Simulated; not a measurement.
Entries from a set of simulations; values are calculated unless marked as measured.

### Supercells of twisted 1T-TiS2 bilayer, 27.80° (234 atoms): plane waves and support functions

The cell holds 234 atoms: 78 Ti and 156 S. Its edges and angles: a = 21.295 Å, b = 21.295 Å, c = 20.860 Å, α = 90.0°, β = 90.0°, γ = 120.0°. It derives from TiS2 (1T-TiS2). 1T-TiS2 (a = 3.41 A) under 1T-TiS2 (a = 3.41 A), bilayer, commensurate cell of 39 unit cells a layer, twist 27.80 deg; facing atoms 3.14 A apart; 12 A of vacuum; flat layers, displaced by a Gaussian of 0.01 A. Regions: layer 1, 117 atoms (39 Ti and 78 S); layer 2, 117 atoms (39 Ti and 78 S). Vacuum lies along c.

- method: Kohn-Sham DFT, PBE+D3(BJ), PAW (set soft_2), plane waves (and 1 further level or step)
- program: unnamed code
- settings of one run: cutoff 420 eV, 3×3×1 k-mesh, Fermi-Dirac occupations, smearing width 0.05 eV, threads 32, outputs asked (dos, eigenvalues, forces, populations), repeats 1×1×1
- cost: 5 runs, 3.7 min in all on 1 × NVIDIA GB200 with 32 threads of Arm Neoverse V2, shared host (the runs of this entry)
- notes: The program’s warnings: device shed. Levels near the Fermi energy are neither full nor empty under the smearing, so no gap is quoted. The geometry was built by rule, was displaced at random and isn’t relaxed at this level: its force components are 0.13 eV/Å r.m.s. Beside vacuum, support functions can miss their usual error bounds without a warning. The main run has no spin polarisation, so moments on Ti can’t form in it, and no Hubbard term.
- free energy per atom: -1436.2077 eV/atom
- r.m.s. force component: 0.1331 eV/Å
- wall time of the 5 DFT runs: 3.7 min

With support functions, the time grows as the 1.5 power of the atom count between the two largest sizes, 936 and 2106 atoms. At equal size the support functions lie 0.58 meV/atom below plane waves, likely because their grid holds more waves than 420 eV; no run tests this.

[Hosts, paths, dates, database ids (printed as entryN), source tags and the programs' standing remarks are cut or masked in the printed files.]
